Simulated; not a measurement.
## A ladder of settings on generalised stacking fault on (112) of a Nb-Li solid solution (54 atoms)

Aim: see how far forces, energy and pressure of generalised stacking fault on (112) of a Nb-Li solid solution (54 atoms) move when the settings change, and what each change costs. A setting counts as converged where the r.m.s. difference of forces stays under 1 % of the r.m.s. force.

Method: Kohn-Sham DFT, PBE, PAW (set soft_2), plane waves.

### 1. The structure

The cell holds 54 atoms: 30 Nb and 24 Li. Cell: a = 8.820 Å, b = 4.801 Å, c = 25.152 Å, α = 90.0°, β = 88.9°, γ = 90.0°. It derives from Nb and Li. Bcc Nb lattice (a = 3.3949 Å, the value set for the mixture), cell with z along [112], 3 x 1 x 3 periods; the third cell vector is tilted by 0.167 of 1/2<111> (its sense, twinning or antitwinning, isn't checked) and lengthened by 0.2 Å, so the cell holds one fault; displaced by a Gaussian of 0.01 Å; 24 of 54 Nb sites given to Li at random (lattice constant by Vegard's rule between Nb and Li).

Before any run, some limits are plain. The cell is under 6 Å thick along one periodic direction, so every atom has periodic images of itself close by, which move with it. The host structure and its lattice constant were typed by rule, without a check against the phase diagram.

### 2. Plane-wave single point

This run is the reference for what follows, at a cutoff of 420 eV.

File input.yaml:

```yaml
crystal:
  lattice:
    - [8.82021, 0.0, 0.0]
    - [0.0, 4.80111, 0.0]
    - [0.49005, 0.0, 25.14732]
  atoms:
    - { symbol: Nb, position: [0.61313, 0.99947, 0.99218] }
    - { symbol: Nb, position: [0.27701, 0.00111, 0.99115] }
    - { symbol: Li, position: [0.94597, 0.00176, 0.9917] }
    - { symbol: Nb, position: [0.77575, 0.49721, 0.05379] }
    - { symbol: Nb, position: [0.44201, 0.50134, 0.05439] }
    - { symbol: Li, position: [0.1088, 0.50079, 0.05474] }
    - { symbol: Li, position: [0.88205, 0.00146, 0.10948] }
    - { symbol: Li, position: [0.54821, 0.00013, 0.11046] }
    - { symbol: Nb, position: [0.2146, 0.99986, 0.11033] }
    - { symbol: Nb, position: [0.65816, 0.49904, 0.16508] }
    - { symbol: Li, position: [0.32667, 0.5014, 0.16508] }
    - { symbol: Li, position: [0.99054, 0.49827, 0.1651] }
    - { symbol: Nb, position: [0.76621, 0.99869, 0.22063] }
    - { symbol: Nb, position: [0.4325, 0.00201, 0.21994] }
    - { symbol: Li, position: [0.09794, 0.99825, 0.21994] }
    - { symbol: Li, position: [0.874, 0.50004, 0.27551] }
    - { symbol: Li, position: [0.5399, 0.49971, 0.27512] }
    - { symbol: Li, position: [0.20555, 0.50076, 0.27439] }
    - { symbol: Li, position: [0.64809, 0.00071, 0.33064] }
    - { symbol: Li, position: [0.3149, 0.00508, 0.33017] }
    - { symbol: Li, position: [0.9825, 0.99838, 0.3307] }
    - { symbol: Nb, position: [0.75676, 0.50104, 0.38487] }
    - { symbol: Nb, position: [0.42391, 0.49757, 0.3858] }
    - { symbol: Li, position: [0.08817, 0.49898, 0.38556] }
    - { symbol: Nb, position: [0.86489, 0.00098, 0.44071] }
    - { symbol: Nb, position: [0.53071, 0.00081, 0.44102] }
    - { symbol: Li, position: [0.19632, 0.00361, 0.44099] }
    - { symbol: Nb, position: [0.63823, 0.501, 0.49625] }
    - { symbol: Nb, position: [0.30542, 0.4988, 0.49601] }
    - { symbol: Li, position: [0.97116, 0.50142, 0.49596] }
    - { symbol: Nb, position: [0.74729, 0.99869, 0.55094] }
    - { symbol: Nb, position: [0.41235, 0.00473, 0.54988] }
    - { symbol: Nb, position: [0.08031, 0.00037, 0.55086] }
    - { symbol: Nb, position: [0.85541, 0.50211, 0.60604] }
    - { symbol: Li, position: [0.52119, 0.50218, 0.6064] }
    - { symbol: Li, position: [0.1876, 0.50218, 0.60614] }
    - { symbol: Nb, position: [0.62917, 0.99371, 0.6612] }
    - { symbol: Li, position: [0.29728, 0.99922, 0.66148] }
    - { symbol: Li, position: [0.96334, 0.00199, 0.66046] }
    - { symbol: Nb, position: [0.7382, 0.49864, 0.71581] }
    - { symbol: Li, position: [0.40653, 0.50163, 0.71604] }
    - { symbol: Nb, position: [0.07243, 0.50192, 0.71598] }
    - { symbol: Nb, position: [0.84699, 0.99908, 0.77107] }
    - { symbol: Nb, position: [0.51348, 0.99828, 0.77183] }
    - { symbol: Nb, position: [0.18089, 0.00102, 0.77176] }
    - { symbol: Nb, position: [0.62141, 0.50165, 0.82658] }
    - { symbol: Nb, position: [0.28539, 0.50277, 0.82574] }
    - { symbol: Li, position: [0.95372, 0.50352, 0.82697] }
    - { symbol: Nb, position: [0.72728, 0.00143, 0.88108] }
    - { symbol: Nb, position: [0.39614, 0.00151, 0.88147] }
    - { symbol: Nb, position: [0.06007, 0.00062, 0.88076] }
    - { symbol: Nb, position: [0.8368, 0.49809, 0.93645] }
    - { symbol: Li, position: [0.50258, 0.50147, 0.93643] }
    - { symbol: Li, position: [0.17019, 0.50072, 0.93671] }
kpoints:
  mp_grid: { grid: [2, 4, 1] }
hamiltonian:
  xc: pbe
scf:
  occupations: { method: methfessel_paxton, width: 0.15 }
output:
  forces: true
  stress: true
  populations: true
  dos:
    method: { smearing: { sigma: 0.15 } }
    de: 0.1
    projected: { site_lists: { Li: [Li], Nb: [Nb] } }
  eigenvalues: true
  write_density: true
  write_potential: true
  volumetric_format: npy
```

Launch:

```console
dft run input.yaml --threads 8 --pin off --max-ram 15872MiB --backend cpu --events-out ev --progress --plain --runs-dir out
```

Numbers of over 12 decimals in the logs are rounded to 6 here.

The program printed:

```text
Engine: dft, x86_64-unknown-linux-gnu
Pseudopotentials: kind: paw
Pseudopotential: Nb, paw, valence charge 13, recommended cutoff 420 eV (normal), Nb.paw
Pseudopotential: Li, paw, valence charge 3, recommended cutoff 420 eV (normal), Li.paw
Functional definition: PBE
  parameter kappa = 0.804
  parameter beta = 0.066725
  exchange = pbe_x(kappa = kappa, mu = beta*pi^2/3)
  correlation = pbe_c(beta = beta)
Crystal: 54 atoms, lattice volume = 1064.908 Å³
Basis set: ecut = 420 eV, 20749 PW (Γ), exchange–correlation on 120×72×360 points (8 copies of the dense FFT grid, shifted against one another)
Bands: 285, of which v1, the nominal top of the filled ones, is band 231 counted from 1 (230 counted from 0)
Symmetry: 1 space group operations
Space group: P1 (ITA 1), of the structure as read, at distance tolerance 1.0e-4 Å
k-points: 6 of 8 (time reversal used)
Non-local potential: Nb, projectors of the file, l = 0: 3, l = 1: 2, l = 2: 2, l = 3: 1
Non-local potential: Li, projectors of the file, l = 0: 3, l = 1: 2, l = 2: 1
PAW form: soft (Blöchl's): semilocal exchange-correlation on the pseudo side does not see the compensation charge
PAW one-centre angular grid: Nb, 590 points (default); XC on 64 Gauss nodes
PAW one-centre angular grid: Li, 110 points (default); XC on 64 Gauss nodes
Initial density: superposition of atomic densities (neutral atoms: chi_scale 0, normalization atom), corrected by the library's trained network
Initial wavefunctions: pseudopotential atomic-orbital guess
Functional: x = pbe(κ = 0.804, μ = 0.219515), c = pbe(β = 0.066725)
SCF iter   1: F=—  HF=-141453.124959 eV  |F-HF|=—  |Δ(HF+E_count)|=         —  Δρ=8.95e-3  dr2=3.40e1  ethr=1.77e-3  ⟨swp⟩=9.8  Hψ=8148  notcnv=0
preconditioner: auto → Kerker (q_TF=auto, 2.374 Å⁻¹)  [metal: Δε(μ)=0.026 eV  Ē_g=2.511 eV  σ=0.150 eV  W_gap=0.14  n_scr=236 (ndim 8)  ℏωp=15.0 eV  f_vac=0.000  D(μ)=69.68/eV (n_scr^D=738)]
SCF iter   2: F=—  HF=-141452.986504 eV  |F-HF|=—  |Δ(HF+E_count)|=   1.38e-1  S|Δr|=    0.00e0  Δρ=3.85e-3  dr2=5.04e0  ethr=1.77e-3  ⟨swp⟩=1.0  Hψ=1968  notcnv=0  defer=1
SCF iter   3: F=—  HF=-141452.938539 eV  |F-HF|=—  |Δ(HF+E_count)|=   4.80e-2  S|Δr|=    0.00e0  Δρ=1.03e-3  dr2=4.91e-2  ethr=1.09e-3  ⟨swp⟩=1.0  Hψ=1573  notcnv=0  defer=1
SCF iter   4: F=—  HF=-141452.936518 eV  |F-HF|=—  |Δ(HF+E_count)|=   2.02e-3  S|Δr|=    0.00e0  Δρ=3.47e-4  dr2=4.51e-3  ethr=1.06e-5  ⟨swp⟩=1.8  Hψ=1702  notcnv=0  defer=1
SCF iter   5: F=—  HF=-141452.936267 eV  |F-HF|=—  |Δ(HF+E_count)|=   2.52e-4  S|Δr|=    0.00e0  Δρ=1.12e-4  dr2=5.76e-4  ethr=9.76e-7  ⟨swp⟩=2.0  Hψ=2036  notcnv=0  defer=1
SCF iter   6: F=—  HF=-141452.936235 eV  |F-HF|=—  |Δ(HF+E_count)|=   3.17e-5  S|Δr|=    0.00e0  Δρ=4.61e-5  dr2=9.39e-5  ethr=1.25e-7  ⟨swp⟩=2.0  Hψ=1919  notcnv=0  defer=1
SCF iter   7: F=—  HF=-141452.936070 eV  |F-HF|=—  |Δ(HF+E_count)|=   1.64e-4  S|Δr|=    0.00e0  Δρ=1.27e-5  dr2=5.38e-6  ethr=2.03e-8  ⟨swp⟩=2.0  Hψ=2194  notcnv=0  defer=1
SCF iter   8: F=—  HF=-141452.936070 eV  |F-HF|=—  |Δ(HF+E_count)|=   3.83e-7  S|Δr|=    0.00e0  Δρ=4.32e-6  dr2=6.52e-7  ethr=1.17e-9  ⟨swp⟩=2.0  Hψ=2127  notcnv=0  defer=1
SCF iter   9: F=-141452.936070 eV  HF=-141452.936070 eV  |F-HF|=3.92e-8  |Δ(HF+E_count)|=   4.12e-8  S|Δr|=    0.00e0  Δρ=1.33e-6  dr2=5.73e-8  ethr=2.16e-11  ⟨swp⟩=15.5  Hψ=10854  notcnv=0
SCF 1 converged in 9 iterations: F = -141452.936070 eV  dr2 = 5.73e-8
  greatest PAW one-centre occupation: 1.000 electrons in one spin orbital (limit 2), on the Li atom at site 47 (counted from 0), in its partial waves of l = 0
SCF converged after 9 iterations
Stability not checked: this state was not tested for a lower state beside it, because cold or Methfessel-Paxton smearing, or corrected tetrahedra, fill the levels in a way that the test cannot read (fill_not_monotonic; see scf.lower_state_search)
Free energy (F): -141452.936070 eV
Harris-Foulkes:  -141452.936070 eV  (|F-HF|=3.92e-8)
Internal energy: -141452.926994 eV  (E = F + TS)
E sigma→0 (E₀):  -141452.933801 eV
Entropy (-TS):   -0.009076 eV (-0.168 meV/atom)
Fermi energy:    9.213919 eV
--- Per-component energies (eV) ---
  E_band       = -6988.618678
  E_kinetic    = 12196.366587
  E_local      = -53627.256502  (includes V_loc(G=0)·N_el)
  E_nonlocal   = 2818.703122
  E_hartree    = 20878.170860
  E_xc         = -5439.571600
  E_vxc        = -6607.140097  (∫ρ·V_xc dr)
  E_paw        = -92703.798584  (= ΣΔE_a)
  E_vpaw       = -3525.624864  (= ΣTr[D̂ρ^β])
  E_aug_tail   = 0.000569  (compensation charges beyond the density's cutoff)
  E_ewald      = -25575.541446
  E_smearing   = -0.009076  (= −TS)
  E_closure    = -0.000000  (closes the sum)
  Σ components = -141452.936070   (vs F -141452.936070, Δ=0.00e0)
--- Forces (eV/Å), atoms counted from 1 ---
  atom   1  Nb    -0.02810560     0.02358928     0.22102387
  atom   2  Nb     1.49384947    -0.00740735     1.19801203
  atom   3  Li     0.01065171    -0.03511328     0.31390889
  atom   4  Nb    -1.94764376     0.04704706    -0.91271749
  atom   5  Nb     0.13359026    -0.01028315    -0.28038995
  atom   6  Li    -0.01277197    -0.00623332    -0.28292264
  atom   7  Li    -0.23128354    -0.03961990     0.03370089
  atom   8  Li     0.32906536     0.00078049    -0.08443923
  atom   9  Nb     1.69935803     0.02050017    -1.07114112
  atom  10  Nb    -0.44372037    -0.01035502     0.18902275
  atom  11  Li    -0.22206469    -0.00526380     0.03593331
  atom  12  Li     0.04427967     0.00986478    -0.12621468
  atom  13  Nb    -2.08792752     0.01615967    -1.06944364
  atom  14  Nb     1.84389699    -0.01102908    -1.24645326
[...]
atom  53  Li    -0.18583170    -0.01148061     0.08173215
  atom  54  Li     0.18955610     0.00062386     0.10084816
  max |Σ_I F_I| component: 4.89e-5 eV/Å
--- Stress (GPa, compression-positive) ---
      -11.027441       0.023962       0.102789
        0.023962     -10.293802       0.040247
        0.102789       0.040247     -10.264344
  P = ⅓ Tr σ = -10.5285 GPa (-105.285 kbar)
--- Band table (eV; the first three rows and the last of 6) ---
  k-point 0: bands = ["-45.8584", "-45.8521", "-45.8294", "-45.7239", [... 269 levels ...], "11.0188", "11.0437", "11.0957", "11.1298", "11.1899", "11.2322", "11.2375", "11.3273", "11.3783", "11.3932", "11.4691", "11.5472"]
[...]
--- Löwdin populations: 54 sites ---
  site symbol       q [e]
     0     Nb     12.9754
     1     Nb     13.2052
     2     Li      2.6227
[...]
53     Li      2.6244
  spilling = 0.008256 (of n_electrons = 462.000000)
```

The job ended after 39 s (8 threads of Intel Xeon Platinum 8175M at 2.50GHz (Skylake/Cascade Lake), shared host; peak memory 5.7 GiB; 4.9 min of CPU time).

The run gave:

```
free energy                             : -141452.9361 eV
free energy per atom                    : -2619.4988 eV/atom
SCF cycles                              : 9
pressure                                : -10.53 GPa
r.m.s. force component                  : 0.5259 eV/Å
longest force                           : 2.536 eV/Å
Fermi energy                            : 9.214 eV
levels partly filled by over 2 per cent : 46
spilling of the projection              : 0.008256
```

The r.m.s. force component of 0.53 eV/Å and the pressure of -11 GPa set the scale for the differences below.

### 3. Support functions high

The cell is solved in localised support functions. The level high gives here a grid of 48×24×120 points and a radius of 4.83 Å.

This step: Kohn-Sham DFT, PBE, PAW (set soft_2), localised support functions (high).

input.yaml, the sections that differ from step 2:

```yaml
scf:
  occupations: { method: methfessel_paxton, width: 0.15 }
  eigensolver: { kind: { support_functions: { accuracy: high } } }
  mixing: { beta: 0.2 }
  max_iter: 150
output:
  forces: true
  stress: true
# crystal, kpoints, hamiltonian: as in step 2
```

The program printed:

```text
Warning: scf.eigensolver.kind.support_functions: disabling space-group detection — the functions' gradient is summed over unrotated k-points, so no spatial operation reduces the k-mesh or symmetrises the density; time reversal is kept, so that k and −k are solved as one point where they differ and the mesh holds both, and exact exchange and, on two spinor components, a DFT+U term hold to it where the run has them: [...]
settings of this run that can trade accuracy for cost: scf.eigensolver.kind.support_functions [...]
[...]
Crystal: 54 atoms, lattice volume = 1064.908 Å³
Basis set: ecut = 420 eV, 20749 PW (Γ), exchange–correlation on 128×72×360 points (8 copies of the dense FFT grid, shifted against one another)
Bands: 278, of which v1, the nominal top of the filled ones, is band 231 counted from 1 (230 counted from 0)
Symmetry: 1 space group operations
k-points: 6 of 8 (time reversal used)
[...]
Eigensolver: Support functions (high, 48×24×120 points, laid for a spacing of at most 0.212739 Å, radius 4.831789 Å, 1 species' potentials softened for the grid, 2 wholly corrected for its errors in the mean over positions, 2 with the egg-box correction, energy correction by stochastic trace)
[...]
SCF iter   1: F=—  HF=-141478.420262 eV  |F-HF|=—  |Δ(HF+E_count)|=         —  Δρ=7.61e-2  dr2=1.80e2  ethr=1.00e-1
[...]
SCF iter  21: F=—  HF=-141452.957079 eV  |F-HF|=—  |Δ(HF+E_count)|=   5.91e-5  S|Δr|=    0.00e0  Δρ=4.77e-6  dr2=2.65e-7  ethr=1.11e-10  κ⁻¹=1.0e-5(r=7)
SCF iter  22: F=-141452.957130 eV  HF=-141452.957130 eV  |F-HF|=4.23e-8  |Δ(HF+E_count)|=   5.16e-5  S|Δr|=    0.00e0  Δρ=2.55e-6  dr2=1.04e-7  ethr=5.73e-11
SCF 1 converged in 22 iterations: F = -141452.958427 eV  dr2 = 1.04e-7
[...]
SCF converged after 22 iterations
[...]
Free energy (F): -141452.958427 eV
[...]
Internal energy: -141452.949374 eV  (E = F + TS)
E sigma→0 (E₀):  -141452.956163 eV
Entropy (-TS):   -0.009053 eV (-0.168 meV/atom)
Fermi energy:    9.213855 eV
[...]
Σ components = -141452.958427   (vs F -141452.958427, Δ=0.00e0)
--- Forces (eV/Å), atoms counted from 1 ---
  atom   1  Nb    -0.02801045     0.02360673     0.22116287
  atom   2  Nb     1.49361231    -0.00740827     1.19777594
  atom   3  Li     0.01071679    -0.03509709     0.31389496
  atom   4  Nb    -1.94752092     0.04702481    -0.91238446
[...]
atom  54  Li     0.18958186     0.00062581     0.10092216
  max |Σ_I F_I| component: 4.52e-4 eV/Å
--- Stress (GPa, compression-positive) ---
      -11.029315       0.023952       0.102806
        0.023952     -10.295942       0.040237
        0.102807       0.040237     -10.266990
  P = ⅓ Tr σ = -10.5307 GPa (-105.307 kbar)
--- Band table (eV; the first three rows and the last of 6) ---
[...]
guard bands above this table: 31 of the run's 278 bands (output.publish_guard_bands: true publishes all)
[...]
```

Wall time 3.6 min (8 threads); peak memory 3.8 GiB; 28 min of CPU time.

The program notes that the band table was not solved further than the SCF left it and it switched symmetry off.

Keys that differ from the reference: support_functions.accuracy = "high", scf.max_iter = 150 and scf.mixing.beta = 0.2.

Forces differ from the reference by 0.11 meV/Å r.m.s., 0.021 % of their size, well within a tolerance of 1 %; the energy by -0.41 meV/atom. It took 3.6 min and 22 cycles; the reference's time can't be set against it, since the two runs asked for unlike analyses.

### 4. Cutoff 600 eV

The basis is enlarged, to see how much basis error the reference still holds. It goes from 420 to 600 eV.

This step: Kohn-Sham DFT, PBE, PAW (set soft_2), plane waves.

input.yaml, the sections that differ from step 3:

```yaml
scf:
  occupations: { method: methfessel_paxton, width: 0.15 }
output:
  forces: true
  stress: true
  populations: true
  dos:
    method: { smearing: { sigma: 0.1 } }
    de: 0.1
    projected: { site_lists: { Li: [Li], Nb: [Nb] } }
  eigenvalues: true
basis:
  ecutwfc: "600 eV"
# crystal, kpoints, hamiltonian: as in step 3
```

The program printed:

```text
[...]
Crystal: 54 atoms, lattice volume = 1064.908 Å³
Basis set: ecut = 600 eV, 35573 PW (Γ), exchange–correlation on 144×80×432 points (8 copies of the dense FFT grid, shifted against one another)
Bands: 285, of which v1, the nominal top of the filled ones, is band 231 counted from 1 (230 counted from 0)
Symmetry: 1 space group operations
[...]
k-points: 6 of 8 (time reversal used)
[...]
SCF iter   1: F=—  HF=-141453.134966 eV  |F-HF|=—  |Δ(HF+E_count)|=         —  Δρ=8.95e-3  dr2=3.41e1  ethr=1.77e-3  ⟨swp⟩=9.8  Hψ=7736  notcnv=0
[...]
SCF iter   8: F=—  HF=-141452.957358 eV  |F-HF|=—  |Δ(HF+E_count)|=   2.55e-7  S|Δr|=    0.00e0  Δρ=3.81e-6  dr2=4.85e-7  ethr=1.02e-9  ⟨swp⟩=2.0  Hψ=2110  notcnv=0  defer=1
SCF iter   9: F=-141452.957358 eV  HF=-141452.957358 eV  |F-HF|=4.61e-8  |Δ(HF+E_count)|=   2.76e-8  S|Δr|=    0.00e0  Δρ=1.23e-6  dr2=6.07e-8  ethr=2.16e-11  ⟨swp⟩=11.3  Hψ=6935  notcnv=0
SCF 1 converged in 9 iterations: F = -141452.957358 eV  dr2 = 6.07e-8
[...]
SCF converged after 9 iterations
[...]
Free energy (F): -141452.957358 eV
[...]
Internal energy: -141452.948280 eV  (E = F + TS)
E sigma→0 (E₀):  -141452.955088 eV
Entropy (-TS):   -0.009077 eV (-0.168 meV/atom)
Fermi energy:    9.213848 eV
[...]
Σ components = -141452.957358   (vs F -141452.957358, Δ=0.00e0)
--- Forces (eV/Å), atoms counted from 1 ---
  atom   1  Nb    -0.02816189     0.02358931     0.22103245
  atom   2  Nb     1.49391113    -0.00740939     1.19798361
  atom   3  Li     0.01066372    -0.03511011     0.31382213
  atom   4  Nb    -1.94774064     0.04704153    -0.91266571
[...]
atom  54  Li     0.18956199     0.00062345     0.10081646
  max |Σ_I F_I| component: 7.13e-5 eV/Å
--- Stress (GPa, compression-positive) ---
      -11.029378       0.023952       0.102815
        0.023952     -10.295690       0.040235
        0.102815       0.040235     -10.266225
  P = ⅓ Tr σ = -10.5304 GPa (-105.304 kbar)
--- Band table (eV; the first three rows and the last of 6) ---
[...]
--- Löwdin populations: 54 sites ---
  site symbol       q [e]
     0     Nb     12.9753
     1     Nb     13.2051
     2     Li      2.6226
[...]
53     Li      2.6243
  spilling = 0.008262 (of n_electrons = 462.000000)
```

Run time: 57 s. Hardware: 8 threads; peak memory 9 GiB; 7.3 min of CPU time.

Forces differ from the reference by 0.048 meV/Å r.m.s., 0.0092 % of their size, well within a tolerance of 1 %; the energy by -0.39 meV/atom. It took 57 s and 9 cycles; the reference's time can't be set against it, since the two runs asked for unlike analyses.

(Part 1 of 3 ends here.)

[Logs are printed without paths, hosts, clocks, repeated set-up lines and the standing remarks that a program may print on its own settings, such as how far it seeks lower states.]

[Hosts, paths, dates, database ids (printed as entryN), source tags and the programs' standing remarks are cut or masked in the printed files.]
